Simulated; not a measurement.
**From HSE06 to G0W0: BiB4Sb3 (ordered alloy, started on the zincblende lattice) (R3m)**

How far does one-shot GW move the HSE06 gap of BiB4Sb3 (ordered alloy, started on the zincblende lattice) (R3m)?

Method: HSE06, then G0W0 on it, plane waves, PAW, in the unnamed code.

## 1. The structure

It takes space group R3m (No. 160, trigonal). Conventional cell: a = 3.770 Å, b = 3.770 Å, c = 36.940 Å, α = 90.00°, β = 90.00°, γ = 120.00°. Nearest to Sb lie 4 B at 2.26 to 2.30 Å. B has 4 Sb at 2.28 to 2.30 Å nearest. Nearest to Sb lie 4 B at 2.28 to 2.30 Å. Nearest to B lie 4 Sb at 2.29 to 2.30 Å. Sb has 4 B at 2.29 to 2.30 Å nearest. Nearest to B lie 3 Sb at 2.30 Å and 1 Bi at 2.40 Å. Farther neighbours are not listed.

The structure was relaxed with PBE. The runs that relaxed it are not among those shown. Spin-orbit coupling is left out unless a step names it. The default PAW set here is soft_2. Its files were made with PBE.

## 2. HSE06 levels on the mesh and at the corners of the zone

The screened hybrid is the usual rung above semilocal functionals: a quarter of exact exchange, cut off beyond a few ångström.

This step: DFT, HSE06, plane waves, PAW.

Input file input.yaml:

```yaml
crystal:
  lattice:
    - [1.8851469111, 1.0883900766, 12.3133977161]
    - [-1.8851469111, 1.0883900766, 12.3133977161]
    - [0.0, -2.1767801532, 12.3133977161]
  atoms:
    - { symbol: Sb, position: [0.0011043835, 0.0011043835, 0.0011043835] }
    - { symbol: B, position: [0.6880629889, 0.6880629889, 0.6880629889] }
    - { symbol: Sb, position: [0.7499044878, 0.7499044878, 0.7499044878] }
    - { symbol: B, position: [0.43682708, 0.43682708, 0.43682708] }
    - { symbol: Sb, position: [0.4987666943, 0.4987666943, 0.4987666943] }
    - { symbol: B, position: [0.1853083605, 0.1853083605, 0.1853083605] }
    - { symbol: Bi, position: [0.2502337588, 0.2502337588, 0.2502337588] }
    - { symbol: B, position: [0.9397922462, 0.9397922462, 0.9397922462] }
kpoints:
  mp_grid: { grid: [4, 4, 4] }
  band_path:
    path:
      - [0.0, 0.0, 0.0]
      - [-0.5, -0.5, -0.5]
      - [-0.5, -0.171875, -0.828125]
      - [-0.171875, 0.171875, -0.5]
      - [0.0, 0.0, -0.5]
      - [0.0, 0.3359375, -0.3359375]
      - [-0.3359375, 0.0, -0.6640625]
      - [-0.5, 0.0, -0.5]
    npoints: 1
hamiltonian:
  xc: hse06
scf:
  occupations: { method: fixed }
  n_extra_bands: 6
output:
  eigenvalues: true
```

The run is started by

```sh
$ dft run input.yaml --threads 8 --pin off --max-ram 13824MiB --backend cpu --events-out ev --progress --plain --runs-dir out
```

Numbers of over 12 decimals in the logs are rounded to 6 here.

What it wrote:

```text
basis.fft_grid_basis auto: the FFT boxes are laid along the combinations [[1, 0, -1], [0, 1, -1], [0, 0, 1]] of the cell's own vectors, 3.770, 3.770 and 12.504 Å long. The dense box has 27×27×90 points. Along the cell's own vectors, as sized, it would have 90×90×90, 11.11 times as many. Of the 6 symmetry operations that the crystal satisfies within crystal.symmetry.tolerance (time reversal apart; of a slab, those tha [...]
scf.n_extra_bands = 6 over 36 filled bands (N_el = 72.0): the run solves 42 bands
Engine: dft, aarch64-unknown-linux-gnu
Pseudopotentials: kind: paw
Pseudopotential: Sb, paw, valence charge 15, recommended cutoff 420 eV (normal), Sb.paw
Pseudopotential: B, paw, valence charge 3, recommended cutoff 420 eV (normal), B.paw
Pseudopotential: Bi, paw, valence charge 15, recommended cutoff 420 eV (normal), Bi.paw
Functional definition: HSE06
  parameter a = 0.25
  parameter omega = 0.11/bohr
  exchange = pbe_x - a*pbe_x_sr(omega) + a*exact_x_sr(omega)
  correlation = pbe_c
davidson cushion auto → on  (no smearing: the cushion is to keep the highest requested band from converging to the state above it; pin scf.eigensolver.cushion to override)
Crystal: 8 atoms, lattice volume = 151.586 Å³
Basis set: ecut = 420 eV, 2981 PW (Γ), FFT grids on a1−a3, a2−a3, a3
Bands: 42, of which v1, the nominal top of the filled ones, is band 36 counted from 1 (35 counted from 0)
Symmetry: 6 space group operations
Space group: R3m (ITA 160), of the structure as read, at distance tolerance 5.3e-5 Å
k-points: 13 of 64 (time reversal used)
Non-local potential: Sb, projectors of the file, l = 0: 2, l = 1: 2, l = 2: 2, l = 3: 2
Non-local potential: B, projectors of the file, l = 0: 2, l = 1: 2, l = 2: 1
Non-local potential: Bi, projectors of the file, l = 0: 2, l = 1: 2, l = 2: 2, l = 3: 2
PAW form: soft (Blöchl's): semilocal exchange-correlation on the pseudo side does not see the compensation charge
PAW frozen core: Sb, regenerated for the run's functional, and the local potential with it (the file was generated under x = pbe(κ = 0.804, μ = 0.219515), c = pbe(β = 0.066725))
PAW frozen core: B, regenerated for the run's functional, and the local potential with it (the file was generated under x = pbe(κ = 0.804, μ = 0.219515), c = pbe(β = 0.066725))
PAW frozen core: Bi, regenerated for the run's functional, and the local potential with it (the file was generated under x = pbe(κ = 0.804, μ = 0.219515), c = pbe(β = 0.066725))
PAW one-centre angular grid: Sb, 590 points (default); XC on 64 Gauss nodes
PAW one-centre angular grid: B, 110 points (default); XC on 64 Gauss nodes
PAW one-centre angular grid: Bi, 590 points (default); XC on 64 Gauss nodes
Initial density: superposition of atomic densities (neutral atoms: chi_scale 0, normalization atom), corrected by the library's trained network
Initial wavefunctions: pseudopotential atomic-orbital guess
Functional: x = pbe(κ = 0.804, μ = 0.219515), c = pbe(β = 0.066725), warm-up for x = pbe(κ = 0.804, μ = 0.219515) + 0.25 (exact − pbe) at short range (hse, ω = 0.207870 Å⁻¹), c = pbe(β = 0.066725); HSE06 as pw.x's `hse` composes it (authors' and Libxc's form: `xc: wpbeh`)
SCF iter   1: F=—  HF=-32469.479634 eV  |F-HF|=—  |Δ(HF+E_count)|=         —  Δρ=2.42e-3  dr2=1.07e-2  ethr=1.77e-3  ⟨swp⟩=7.8  Hψ=2370  notcnv=0
preconditioner: auto → none  [insulator: Δε(μ)=0.658 eV  Ē_g=8.388 eV  n_scr=44 (ndim 8)  ℏωp=17.1 eV  f_vac=0.007]
SCF iter   2: F=—  HF=-32469.483159 eV  |F-HF|=—  |Δ(HF+E_count)|=   3.53e-3  Δρ=1.29e-3  dr2=9.65e-3  ethr=1.49e-5  ⟨swp⟩=5.7  Hψ=1890  notcnv=0  defer=1
SCF iter   3: F=—  HF=-32469.483561 eV  |F-HF|=—  |Δ(HF+E_count)|=   4.02e-4  Δρ=9.99e-4  dr2=1.12e-2  ethr=1.34e-5  ⟨swp⟩=4.5  Hψ=1421  notcnv=0  defer=1
iter 4 solved again at ethr=4.81e-7 eV; its pass at ethr=1.34e-5 eV (dr2=3.46e-4 eV) is discarded
SCF iter   4: F=—  HF=-32469.482310 eV  |F-HF|=—  |Δ(HF+E_count)|=   1.25e-3  Δρ=4.55e-4  dr2=3.52e-4  ethr=4.81e-7  ⟨swp⟩=4.2  Hψ=2605  notcnv=0  defer=2
SCF iter   5: F=—  HF=-32469.482411 eV  |F-HF|=—  |Δ(HF+E_count)|=   1.01e-4  Δρ=1.59e-4  dr2=7.20e-5  ethr=4.81e-7  ⟨swp⟩=3.8  Hψ=1385  notcnv=0
SCF iter   6: F=-32469.482416 eV  HF=-32469.482425 eV  |F-HF|=8.09e-6  |Δ(HF+E_count)|=   1.41e-5  Δρ=5.72e-5  dr2=1.53e-5  ethr=1.00e-7  ⟨swp⟩=3.9  Hψ=1362  notcnv=0  defer=1
SCF 1 stopped early in 6 iterations: F = -32469.482416 eV  dr2 = 1.53e-5
  greatest PAW one-centre occupation: 0.995 electrons in one spin orbital (limit 2), on the Sb atom at site 4 (counted from 0), in its partial waves of l = 2
Initial density: handed on by an earlier stage of this run
Initial wavefunctions: those handed on with the density
Functional: x = pbe(κ = 0.804, μ = 0.219515) + 0.25 (exact − pbe) at short range (hse, ω = 0.207870 Å⁻¹), c = pbe(β = 0.066725); HSE06 as pw.x's `hse` composes it (authors' and Libxc's form: `xc: wpbeh`)
Exchange kernel: α = 0.2500, screened, ω = 0.2079 Å⁻¹, Wigner–Seitz truncation, v(0) = 1030.2988 eV·Å³, q-mesh 4×4×4, nearest image of the exchange supercell L = 15.08 Å, pair-density grid 24×24×90, without the augmentation charges, whose exchange is taken in its separable form by FFT convolution over the k-point mesh (the finest that the files' search goes to), smooth part of the exact exchange by density-matrix convolution
Frozen-core exchange: fock
SCF iter   1: F=—  HF=-32486.800479 eV  |F-HF|=—  |Δ(HF+E_count)|=         —  Δρ=5.38e-3  dr2=3.38e-2  ethr=2.12e-7  ⟨swp⟩=10.1  Hψ=3526  notcnv=0
preconditioner: auto → none  [insulator: Δε(μ)=1.121 eV  Ē_g=9.663 eV  n_scr=44 (ndim 8)  ℏωp=17.1 eV  f_vac=0.005]
SCF iter   2: F=—  HF=-32486.790548 eV  |F-HF|=—  |Δ(HF+E_count)|=   9.93e-3  Δρ=2.02e-3  dr2=5.55e-3  ethr=2.12e-7  ⟨swp⟩=6.1  Hψ=2562  notcnv=0
SCF iter   3: F=—  HF=-32486.806818 eV  |F-HF|=—  |Δ(HF+E_count)|=   1.63e-2  Δρ=1.46e-3  dr2=3.28e-3  ethr=2.12e-7  ⟨swp⟩=6.5  Hψ=2509  notcnv=0  defer=1
SCF iter   4: F=—  HF=-32486.807006 eV  |F-HF|=—  |Δ(HF+E_count)|=   1.88e-4  Δρ=6.55e-4  dr2=5.09e-3  ethr=2.12e-7  ⟨swp⟩=5.8  Hψ=2154  notcnv=0
SCF iter   5: F=—  HF=-32486.806172 eV  |F-HF|=—  |Δ(HF+E_count)|=   8.34e-4  Δρ=3.80e-4  dr2=3.39e-4  ethr=2.12e-7  ⟨swp⟩=5.4  Hψ=1910  notcnv=0
SCF iter   6: F=—  HF=-32486.806133 eV  |F-HF|=—  |Δ(HF+E_count)|=   3.94e-5  Δρ=9.57e-5  dr2=8.46e-5  ethr=2.12e-7  ⟨swp⟩=3.8  Hψ=1334  notcnv=0
SCF iter   7: F=—  HF=-32486.806534 eV  |F-HF|=—  |Δ(HF+E_count)|=   4.01e-4  Δρ=1.25e-4  dr2=4.50e-5  ethr=6.15e-8  ⟨swp⟩=5.0  Hψ=1726  notcnv=0  defer=1
SCF iter   8: F=-32486.806523 eV  HF=-32486.806524 eV  |F-HF|=1.40e-6  |Δ(HF+E_count)|=   9.80e-6  Δρ=5.25e-5  dr2=4.58e-6  ethr=6.09e-8  ⟨swp⟩=3.2  Hψ=1332  notcnv=0
SCF 2 stopped early in 8 iterations: F = -32486.806523 eV  dr2 = 4.58e-6
  greatest PAW one-centre occupation: 0.996 electrons in one spin orbital (limit 2), on the Sb atom at site 4 (counted from 0), in its partial waves of l = 2
hybrid outer 1: dexx = +1.945e-2 eV, tail = 9.71e-5 eV
Exchange kernel: α = 0.2500, screened, ω = 0.2079 Å⁻¹, Wigner–Seitz truncation, v(0) = 1030.2988 eV·Å³, q-mesh 4×4×4, nearest image of the exchange supercell L = 15.08 Å, pair-density grid 24×24×90, without the augmentation charges, whose exchange is taken in its separable form by FFT convolution over the k-point mesh (the finest that the files' search goes to), smooth part of the exact exchange by density-matrix convolution
Frozen-core exchange: fock
SCF iter   1: F=—  HF=-32486.806335 eV  |F-HF|=—  |Δ(HF+E_count)|=         —  Δρ=5.14e-5  dr2=1.10e-5  ethr=6.75e-7  ⟨swp⟩=3.3  Hψ=1286  notcnv=0
preconditioner: auto → none  [insulator: Δε(μ)=1.162 eV  Ē_g=9.674 eV  n_scr=44 (ndim 8)  ℏωp=17.1 eV  f_vac=0.005]
iter 2 solved again at ethr=4.25e-10 eV; its pass at ethr=1.37e-8 eV (dr2=3.06e-7 eV) is discarded
SCF iter   2: F=—  HF=-32486.806334 eV  |F-HF|=—  |Δ(HF+E_count)|=   1.16e-6  Δρ=1.56e-5  dr2=5.89e-7  ethr=4.25e-10  ⟨swp⟩=3.2  Hψ=3060  notcnv=0
SCF iter   3: F=—  HF=-32486.806336 eV  |F-HF|=—  |Δ(HF+E_count)|=   1.93e-6  Δρ=1.25e-5  dr2=3.60e-7  ethr=4.25e-10  ⟨swp⟩=5.5  Hψ=1848  notcnv=0  defer=2
SCF iter   4: F=-32486.806336 eV  HF=-32486.806336 eV  |F-HF|=5.95e-9  |Δ(HF+E_count)|=   8.28e-8  Δρ=2.64e-6  dr2=1.77e-8  ethr=4.25e-10  ⟨swp⟩=3.5  Hψ=1378  notcnv=0  defer=1
SCF 3 converged in 4 iterations: F = -32486.806336 eV  dr2 = 1.77e-8
hybrid outer 2: dexx = +1.510e-6 eV, tail = 5.43e-8 eV, Δε = 1.34e-3 eV (about 5.08e-5 eV left of the loop's levels)
the search or the solves at the SCF's close seem to have found levels that the self-consistency loop had missed (the run counts 1). By its estimate they hold under 1e-12 electrons; where the run keeps them, the occupations were computed again with them
NSCF: frozen V_eff on 8 k-points
hybrid SCF converged: 2 outer / 12 inner (+6 warm-up), last move |dexx| = 1.51e-6 eV, tail = 5.43e-8 eV
Stability not checked: this state was not tested for a lower state beside it, because the functional holds exact exchange (a hybrid, or Hartree-Fock), whose exchange loop this test does not read (fock_operator; see scf.lower_state_search)
Free energy (F): -32486.806336 eV
Frozen-core exchange: fock
Harris-Foulkes:  -32486.806336 eV  (|F-HF|=5.95e-9)
Internal energy: -32486.806336 eV  (E = F + TS)
E sigma→0 (E₀):  -32486.806336 eV
Fermi energy:    10.110721 eV
--- Per-component energies (eV) ---
  E_band       = -677.791781
  E_kinetic    = 1107.345482
  E_local      = -6405.647317  (includes V_loc(G=0)·N_el)
  E_nonlocal   = 1699.554959
  E_hartree    = 2717.462008
  E_xc         = -555.502203
  E_vxc        = -466.229602  (∫ρ·V_xc dr)
  E_exx        = -177.731339  (= α·E_x^exact, valence–valence)
  E_paw        = -24691.604598  (= ΣΔE_a)
  E_vpaw       = -1692.274758  (= ΣTr[D̂ρ^β])
  E_aug_tail   = -0.000443  (compensation charges beyond the density's cutoff)
  E_ewald      = -6180.860042
  E_core_change = 0.177157  (= ΣΔE_core)
  E_smearing   = -0.000000  (= −TS)
  E_closure    = -0.000000  (closes the sum)
  Σ components = -32486.806336   (vs F -32486.806336, Δ=0.00e0)
--- Band table (eV; the first three rows and the last of 13) ---
  k-point 0: bands = [... 32 lower, 9.0870, 10.0478, 10.1107, 10.1107, 11.9940, 12.3505, 12.4536, 12.8583, ... 2 higher]
  k-point 1: bands = [... 32 lower, 7.2869, 8.4633, 8.8219, 8.9618, 11.8238, 12.5639, 12.7885, 13.4586, ... 2 higher]
  k-point 2: bands = [... 32 lower, 7.0005, 7.1843, 7.7158, 8.0019, 11.5613, 11.8710, 12.6244, 12.9340, ... 2 higher]
  k-point 12: bands = [... 32 lower, 9.4566, 9.4566, 9.8801, 9.8801, 12.0984, 12.1596, 12.8577, 12.9107, ... 2 higher]
```

Run time: 85 s. Hardware: 8 threads of Arm Neoverse V1, shared host; peak memory 3.4 GiB.

The column dr2 measures how far the density is from self-consistency, as an energy; F and HF (Harris–Foulkes) agree once it is small.

This step gave:

```yaml
gap: 1.162 eV
valence_top_at: Γ
conduction_bottom_at: F
least_direct_gap: 1.883 eV
exact_exchange_fraction: 0.25
```

The gap is indirect, with the least direct gap 0.72 eV higher.

[end of part 1 of 2]

[Paths, hosts, dates, memory and timing lines, banners, echoed tables and standing remarks are left out of the program output.]

[Logs are printed without paths, hosts, clocks, repeated set-up lines and the standing remarks that a program may print on its own settings, such as how far it seeks lower states.]

[Runs of the session that timed out or met a known fault of the program may be left out.]

[Cells called generated may have been cut or substituted from an entry of the Crystallography Open Database or the Materials Project.]

[Hosts, paths, dates, database ids (printed as entryN), source tags and the programs' standing remarks are cut or masked in the printed files.]
